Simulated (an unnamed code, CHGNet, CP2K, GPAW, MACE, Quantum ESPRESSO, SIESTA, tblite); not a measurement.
# Random packing of P38S62 (at. %) (64 atoms) in other programs, against a plane-wave reference

How near do other programs and methods come to a plane-wave reference for random packing of P38S62 (at. %) (64 atoms)? A plane-wave run serves as the reference.

Program: the unnamed code. Level of theory: Kohn-Sham DFT, PBE, PAW, plane waves. Results are calculated unless marked as measured.

### Step 1. The structure

The cell holds 64 atoms: 24 P and 40 S. Its edges and angles: a = 11.721 Å, b = 11.721 Å, c = 11.721 Å, α = 90.0°, β = 90.0°, γ = 90.0°. 64 atoms (24 P, 40 S) packed at random in a cube at 2.09 g/cm³ and pushed apart as soft spheres; a start for melting by ab initio MD, not an equilibrated structure. Then every atom was moved at random, 0.02 Å r.m.s. a Cartesian component.

### Step 2. Reference: unnamed code, plane waves

The PAW files are the set soft_2.

input.yaml reads:

```yaml
crystal:
  lattice:
    - [11.7211, 0.0, 0.0]
    - [0.0, 11.7211, 0.0]
    - [0.0, 0.0, 11.7211]
  atoms:
    - { symbol: P, position: [0.76292, 0.75897, 0.44343] }
    - { symbol: P, position: [0.33098, 0.20427, 0.32643] }
    - { symbol: P, position: [0.00052, 0.14374, 0.75804] }
    - { symbol: P, position: [0.07822, 0.42112, 0.96907] }
    [... 54 atom lines left out ...]
    - { symbol: S, position: [0.32723, 0.27243, 0.89522] }
    - { symbol: S, position: [0.16495, 0.53075, 0.43551] }
    - { symbol: S, position: [0.47253, 0.05339, 0.8989] }
    - { symbol: S, position: [0.85729, 0.09384, 0.38909] }
    - { symbol: S, position: [0.47114, 0.40655, 0.49593] }
    - { symbol: S, position: [0.90543, 0.65851, 0.01675] }
kpoints:
  mp_grid: { grid: [1, 1, 1] }
hamiltonian:
  xc: pbe
scf:
  occupations: { method: fermi_dirac, width: 0.05 }
output:
  forces: true
  eigenvalues: true
  populations: true
  stress: true
```

On the command line:

```sh
dft run input.yaml --threads 4 --pin off --max-ram 15872MiB --backend cpu --events-out ev --progress --plain --runs-dir out
```

Numbers of over 12 decimals in the logs are rounded to 6 here.

What it wrote:

```text
[...]
Pseudopotentials: kind: paw
Pseudopotential: P, paw, valence charge 5, recommended cutoff 420 eV (normal), P.paw
Pseudopotential: S, paw, valence charge 6, recommended cutoff 420 eV (normal), S.paw
[...]
Crystal: 64 atoms, lattice volume = 1610.294 Å³
Basis set: ecut = 420 eV, 31439 PW (Γ), exchange–correlation on 160×160×160 points (8 copies of the dense FFT grid, shifted against one another)
Bands: 244, of which v1, the nominal top of the filled ones, is band 180 counted from 1 (179 counted from 0)
Symmetry: 1 space group operations
Space group: P1 (ITA 1), of the structure as read, at distance tolerance 1.2e-4 Å
k-points: 1
[...]
Initial density: superposition of atomic densities (neutral atoms: chi_scale 0, normalization atom), corrected by the library's trained network
Initial wavefunctions: pseudopotential atomic-orbital guess
[...]
SCF iter   1: F=—  HF=-54156.614417 eV  |F-HF|=—  |Δ(HF+E_count)|=         —  Δρ=6.83e-3  dr2=2.32e0  ethr=1.77e-3  ⟨swp⟩=8.0  Hψ=1260  notcnv=0
preconditioner: auto → LDOS  [metal: Δε(μ)=0.094 eV  Ē_g=7.139 eV  σ=0.050 eV  W_gap=0.43  n_scr=250 (ndim 8)  ℏωp=17.6 eV  f_vac=0.017  D(μ)=43.45/eV (n_scr^D=256)  β→1.0]
[...]
SCF iter  10: F=—  HF=-54156.387482 eV  |F-HF|=—  |Δ(HF+E_count)|=   4.51e-8  Δρ=1.64e-6  dr2=1.10e-7  ethr=2.78e-11  ⟨swp⟩=10.0  Hψ=1096  notcnv=0
SCF iter  11: F=-54156.387482 eV  HF=-54156.387482 eV  |F-HF|=1.88e-8  |Δ(HF+E_count)|=   3.85e-9  Δρ=7.77e-7  dr2=2.41e-8  ethr=2.78e-11  ⟨swp⟩=3.0  Hψ=609  notcnv=0
SCF 1 converged in 11 iterations: F = -54156.387482 eV  dr2 = 2.41e-8
[...]
SCF converged after 11 iterations
Free energy (F): -54156.387482 eV
Harris-Foulkes:  -54156.387482 eV  (|F-HF|=1.88e-8)
Internal energy: -54155.961281 eV  (E = F + TS)
E sigma→0 (E₀):  -54156.174381 eV
Entropy (-TS):   -0.426201 eV (-6.659 meV/atom)
Fermi energy:    3.657871 eV
--- Per-component energies (eV) ---
[...]
Σ components = -54156.387482   (vs F -54156.387482, Δ=0.00e0)
--- Forces (eV/Å), atoms counted from 1 ---
  atom   1  P     -0.18653155    -0.41564087     0.15043882
  atom   2  P     -0.00982479    -0.65044933    -0.40331885
  atom   3  P     -0.75620568    -0.61330290     0.42599415
  atom   4  P      0.40540832    -0.09649319     1.09500899
[...]
atom  64  S     -0.24102266     0.22535442    -0.50701868
  max |Σ_I F_I| component: 2.68e-5 eV/Å
--- Stress (GPa, compression-positive) ---
       -7.634304      -1.385472      -0.462844
       -1.385472      -9.313997      -0.115511
       -0.462844      -0.115511      -9.319427
  P = ⅓ Tr σ = -8.7559 GPa (-87.559 kbar)
--- Band table (eV) ---
  k-point 0: bands = ["-12.0144", "-11.4874", "-11.1757", "-11.0200", [... 228 levels ...], "6.0510", "6.1811", "6.2434", "6.2565", "6.3333", "6.4167", "6.4752", "6.5701", "6.6113", "6.7027", "6.8083", "6.9035"]
--- Löwdin populations: 64 sites ---
  site symbol       q [e]
     0      P      4.7069
     1      P      4.8907
     2      P      4.7303
[...]
63      S      6.1514
  spilling = 0.008980 (of n_electrons = 360.000000)
```

Run time: 13 s. Hardware: 4 threads of Arm Neoverse V2, shared host; peak memory 1.5 GiB; 49 s of CPU time.

The run gave:

* free energy: -54156.3875 eV
* free energy per atom: -846.1936 eV/atom
* SCF cycles: 11
* pressure: -8.756 GPa
* r.m.s. force component: 0.9487 eV/Å
* longest force: 3.179 eV/Å
* Fermi energy: 3.658 eV
* levels partly filled by over 2 per cent: 11
* spilling of the projection: 0.00898

Length of the force by element:

| element | coordination | atoms | mean length of the force (eV/Å) | spread | least | most |
| --- | --- | --- | --- | --- | --- | --- |
| P | all | 24 | 1.44 | 0.531 | 0.480 | 2.36 |
| S | all | 40 | 1.54 | 0.724 | 0.330 | 3.18 |

Löwdin charges by element (they lack the spilled electrons, 0.051 e an atom on average):

```csv
element,coordination,atoms,mean charge (e),spread,least,most
P,all,24,0.193,0.101,-0.0396,0.423
S,all,40,-0.0347,0.120,-0.227,0.286
```

The levels nearest the highest filled one (over half full), pooled over k-points and spins:

| level less the highest filled one (eV) | occupation |
| --- | --- |
| -0.0973 | 1.90 |
| -0.0739 | 1.85 |
| -0.0687 | 1.84 |
| -0.0421 | 1.74 |
| -0.0125 | 1.57 |
| 0 | 1.48 |
| 0.0618 | 0.902 |
| 0.117 | 0.428 |
| 0.172 | 0.168 |
| 0.202 | 0.096 |
| 0.246 | 0.041 |
| 0.277 | 0.022 |

The run ends at a pressure of -8.76 GPa, with forces up to 3.2 eV/Å.

### Step 3. Local order

Density 2.09 g/cm³, 25.16 Å³ an atom.

g(r), total and by pair (bins of 0.1 Å):

```csv
r (Å),total,S-S,S-P,P-P
2.25,0.00,0.00,0.00,0.00
2.35,1.34,1.43,1.67,0.00
2.45,1.77,1.59,2.23,0.76
2.55,1.63,1.25,1.42,3.41
2.65,2.31,1.83,2.86,1.87
2.75,1.75,1.92,1.95,0.60
2.85,0.69,0.59,0.82,0.56
2.95,1.23,1.29,1.24,1.02
3.05,1.41,0.85,1.73,1.93
3.15,0.82,0.65,1.08,0.46
3.25,0.83,1.06,0.64,0.84
3.35,1.23,1.00,1.08,2.38
3.45,0.79,1.21,0.56,0.38
3.55,1.15,1.02,1.49,0.36
3.65,0.89,0.84,1.00,0.66
3.75,0.89,1.14,0.76,0.62
3.85,1.10,1.73,0.81,0.30
3.95,0.81,0.62,0.77,1.44
4.05,0.95,0.78,0.98,1.36
4.15,1.16,0.94,1.32,1.29
4.25,0.80,0.62,0.96,0.74
4.35,0.92,1.01,0.98,0.47
4.45,0.92,1.21,0.61,1.12
4.55,0.85,1.17,0.58,0.86
4.65,1.04,1.04,0.93,1.43
4.75,0.92,0.85,0.95,0.98
4.85,1.14,1.09,1.25,0.95
4.95,1.00,0.85,0.87,1.82
5.05,0.96,0.94,1.00,0.87
5.15,0.96,1.02,1.16,0.17
5.25,1.18,1.16,1.06,1.61
5.35,1.00,1.01,1.02,0.94
5.45,0.99,1.08,0.90,1.04
5.55,0.95,0.99,0.82,1.30
5.65,1.25,1.15,1.38,1.12
5.75,0.95,0.97,0.97,0.81
5.85,0.90,0.84,0.89,1.04
```

### Step 4. What was run beside it

The programs:
- CHGNet: machine-learned potential, published weights.
- CP2K 2026.2: Gaussian basis with GTH pseudopotentials and a plane-wave density; labels give functional, basis (MOLOPT sets; SR short-range, UZH the newer set with its own potentials), grid cutoff/relative cutoff and solver (OT: orbital transformation; TRS4, TC2, SIGN: linear-scaling purification with its sparsity filter), or its built-in tight binding.
- GPAW 26.7.0: PAW with atomic orbitals (LCAO), plane waves or a real-space grid of spacing h.
- MACE: machine-learned potential, published weights.
- Quantum ESPRESSO 7.5: plane waves; labels (QE) give functional, pseudopotential set and cutoffs of waves/density.
- SIESTA 5.4.2: numerical atomic orbitals, whose automatically made sets are far from complete, with PseudoDojo norm-conserving potentials that we converted to its format (checked against plane waves on the same files for H, C, O, Si, Ge and Ca alone); labels give functional, basis size, energy shift and mesh cutoff.
- tblite 0.8.0: extended tight binding, driven from Python.

All use the same cell and atoms; the electronic-structure runs use the same k-mesh, and an electronic temperature of 580 K (0.05 eV) where levels are smeared.

Differences are against the plane-wave reference, forces as r.m.s. over components; share is that over the reference's r.m.s. force, slope the least-squares factor from reference forces to these. Total energies of different programs have different zeros and aren't compared.

| run | Δ force, r.m.s. (meV/Å) | share (%) | slope | Δ pressure (GPa) | cores | CPU time | memory (GiB) |
| --- | --- | --- | --- | --- | --- | --- | --- |
| reference | - | - | - | - | 4 | 49 s | 1.5 |
| CHGNet 0.3.0 potential | 487 | 51.3 | 1.131 | -0.738 | - | - | - |
| CHGNet r2SCAN potential | 503 | 53.0 | 1.077 | -0.391 | - | - | - |
| CP2K BLYP, DZVP-MOLOPT-SR, 350/50 Ry, diagonalisation | 183 | 19.2 | 0.920 | 4.09 | - | - | - |
| CP2K PBE, DZVP-MOLOPT-SR, 350/50 Ry, diagonalisation | 56.8 | 5.99 | 0.985 | 0.381 | - | - | - |
| CP2K PBE, DZVP-UZH, 244/50 Ry, diagonalisation (coarse) | 62.9 | 6.63 | 0.976 | 0.540 | - | - | - |
| CP2K PBE, DZVP-UZH, 350/50 Ry, diagonalisation | 62.9 | 6.63 | 0.976 | 0.540 | - | - | - |
| CP2K PBE, DZVP-UZH, 489/50 Ry, diagonalisation | 62.9 | 6.63 | 0.976 | 0.540 | - | - | - |
| CP2K PBE, SZV-MOLOPT-SR, 350/50 Ry, diagonalisation (coarse) | 777 | 81.9 | 0.716 | 6.87 | - | - | - |
| CP2K PBE, TZVP-MOLOPT, 350/50 Ry, diagonalisation | 54.2 | 5.71 | 0.975 | 0.377 | - | - | - |
| GPAW PBE, LCAO dzp, h 0.2 Å | 125 | 13.2 | 0.937 | - | - | - | - |
| GPAW PBE, LCAO dzp, h 0.2 Å, other mixer settings | 127 | 13.4 | 0.935 | - | - | - | - |
| GPAW PBE, LCAO dzp, h 0.22 Å (coarse) | 129 | 13.6 | 0.937 | - | - | - | - |
| GPAW PBE, LCAO szp(dzp), h 0.2 Å (coarse) | 322 | 34.0 | 0.804 | - | - | - | - |
| GPAW PBE, plane waves 550 eV | 7.08 | 0.746 | 0.996 | 0.0024 | - | - | - |
| MACE MPA-0 medium potential | 282 | 29.8 | 0.957 | -0.442 | - | - | - |
| QE PBE, sssp-1.3.0-efficiency, 45/360 Ry | 2.14 | 0.226 | 1.002 | -0.0114 | - | - | - |
| SIESTA PBE, DZ, shift 0.01 Ry, mesh 300 Ry (coarse) | 875 | 92.2 | 0.455 | 6.01 | - | - | - |
| SIESTA PBE, DZP, shift 0.01 Ry, mesh 300 Ry | 150 | 15.8 | 0.902 | -0.948 | - | - | - |
| SIESTA PBE, DZP, shift 0.02 Ry, mesh 300 Ry | 139 | 14.7 | 0.927 | -5.03 | - | - | - |
| SIESTA PBE, SZP, shift 0.01 Ry, mesh 300 Ry (coarse) | 369 | 38.9 | 0.755 | -0.0962 | - | - | - |
| SIESTA PBE, TZP, shift 0.01 Ry, mesh 300 Ry | 117 | 12.3 | 0.922 | -1.30 | - | - | - |
| tblite GFN1-xTB | 604 | 63.7 | 1.448 | -11.6 | - | - | - |

Rows marked coarse were listed beforehand as settings not expected to be converged; some can still land near the reference.

CPU time is summed over cores on a shared host, where runs went side by side, so it is rough.

Runs without a result: CP2K GFN1-xTB, diagonalisation (not converged).

Mean charges by element (e), by run and scheme:

```csv
run,scheme,P,S
reference,Löwdin,+0.19,-0.03
"CP2K BLYP, DZVP-MOLOPT-SR, 350/50 Ry, diagonalisation",Mulliken,+0.03,-0.02
"CP2K BLYP, DZVP-MOLOPT-SR, 350/50 Ry, diagonalisation",Hirshfeld,+0.07,-0.04
"CP2K PBE, DZVP-MOLOPT-SR, 350/50 Ry, diagonalisation",Mulliken,+0.02,-0.01
"CP2K PBE, DZVP-MOLOPT-SR, 350/50 Ry, diagonalisation",Hirshfeld,+0.07,-0.04
"CP2K PBE, DZVP-UZH, 244/50 Ry, diagonalisation",Mulliken,+0.19,-0.11
"CP2K PBE, DZVP-UZH, 244/50 Ry, diagonalisation",Hirshfeld,+0.08,-0.05
"CP2K PBE, DZVP-UZH, 350/50 Ry, diagonalisation",Mulliken,+0.19,-0.11
"CP2K PBE, DZVP-UZH, 350/50 Ry, diagonalisation",Hirshfeld,+0.08,-0.05
"CP2K PBE, DZVP-UZH, 489/50 Ry, diagonalisation",Mulliken,+0.19,-0.11
"CP2K PBE, DZVP-UZH, 489/50 Ry, diagonalisation",Hirshfeld,+0.08,-0.05
"CP2K PBE, TZVP-MOLOPT, 350/50 Ry, diagonalisation",Mulliken,+0.20,-0.12
"CP2K PBE, TZVP-MOLOPT, 350/50 Ry, diagonalisation",Hirshfeld,+0.08,-0.05
"SIESTA PBE, DZP, shift 0.01 Ry, mesh 300 Ry",Hirshfeld,+0.06,-0.04
"SIESTA PBE, DZP, shift 0.02 Ry, mesh 300 Ry",Hirshfeld,+0.06,-0.04
"SIESTA PBE, TZP, shift 0.01 Ry, mesh 300 Ry",Hirshfeld,+0.07,-0.04
tblite GFN1-xTB,Mulliken,+0.14,-0.08
```

The reference's Löwdin charges lack the electrons that the projection spills, 0.051 e an atom on average.

Within one program, basis, potentials and functional, energies share a zero. Each run against its twin at the usual cutoff or grid and solver:

| run | twin | Δ energy (meV/atom) | Δ force, r.m.s. (meV/Å) |
| --- | --- | --- | --- |
| CP2K PBE, DZVP-UZH, 244/50 Ry, diagonalisation | DZVP-UZH, 350/50 Ry, diagonalisation | 0.0018 | 0.038 |
| CP2K PBE, DZVP-UZH, 489/50 Ry, diagonalisation | DZVP-UZH, 350/50 Ry, diagonalisation | 0.0027 | 0.019 |
| GPAW PBE, LCAO dzp, h 0.2 Å, other mixer settings | LCAO dzp, h 0.2 Å | 1.0e-4 | 5.05 |
| GPAW PBE, LCAO dzp, h 0.22 Å | LCAO dzp, h 0.2 Å | 39.7 | 40.6 |

### Step 5. Results

| Item | Value |
| --- | --- |
| reference r.m.s. force component | 0.949 eV/Å |
| nearest in forces | QE PBE, sssp-1.3.0-efficiency, 45/360 Ry, 0.23 % |
| farthest in forces | SIESTA PBE, DZ, shift 0.01 Ry, mesh 300 Ry (coarse), 92 % |

In words: PBE on plane waves or a grid with other potentials, cutoffs or grids, coarse settings apart, differs from the reference by 0.23 % (QE PBE, sssp-1.3.0-efficiency, 45/360 Ry) to 0.75 % (GPAW PBE, plane waves 550 eV) of the r.m.s. force; this holds the reference's own error, so differences of a few per cent don't tell which side is nearer the exact PBE result (QE's 45 Ry are 612 eV, against the reference's 420 eV). The PBE runs in local orbitals, coarse settings apart, differ by 5.7 % (CP2K PBE, TZVP-MOLOPT, 350/50 Ry, diagonalisation) to 16 % (SIESTA PBE, DZP, shift 0.01 Ry, mesh 300 Ry); basis, grid and potentials can all enter. Tight binding differs by 64 % (tblite GFN1-xTB); it is another model, with fitted parameters of its own, and the xTB methods hold dispersion. Machine-learned potentials differ by 30 % (MACE MPA-0 medium potential) to 53 % (CHGNet r2SCAN potential); they were trained on other programs' data, some at another functional. Rows with another functional or a dispersion term differ by 19 % (CP2K BLYP, DZVP-MOLOPT-SR, 350/50 Ry, diagonalisation), which mixes the change of model with differences of basis and potentials. Runs with settings chosen to be coarse differ by 6.6 % (CP2K PBE, DZVP-UZH, 244/50 Ry, diagonalisation) to 92 % (SIESTA PBE, DZ, shift 0.01 Ry, mesh 300 Ry), their programs' other errors included. tblite GFN1-xTB: at 64 %, too far off to be of use; its pressure misses by -11.6 GPa. In pressure, CP2K PBE, SZV-MOLOPT-SR, 350/50 Ry, diagonalisation misses by +6.9 GPa, at the same functional. Charges hang on model, scheme and program or settings: among these rows the mean for P runs from +0.02 to +0.20 e. In the reference: 11 levels are partly filled, by over 2 % (at Γ alone): at this level the cell shows no clear gap. Levels of broken or missing bonds inside a gap of the host would look the same. In the reference: mean Löwdin charges: P +0.19, S -0.03 e (they miss 0.90 % of the electrons, so they add up to more than the cell's charge). Periodic xTB results under one method name differ between programs and library versions. Machine-learned potentials mimic data converged in k, so the reference's own k-point error enters their differences. The reference's pressure of -8.8 GPa belongs to a cell and atoms that aren't relaxed at this level. The electronic-structure runs sample only Γ, in a cell whose shortest periodic width is 12 Å, which is coarse for a cell with partly filled levels.

[Also dropped from logs without a mark: logging warnings of Python, and SIESTA's first energy breakdown and zero terms.]

[Logs are printed without paths, hosts, clocks, repeated set-up lines and the standing remarks that a program may print on its own settings, such as how far it seeks lower states.]

[Hosts, paths, dates, database ids (printed as entryN), source tags and the programs' standing remarks are cut or masked in the printed files.]
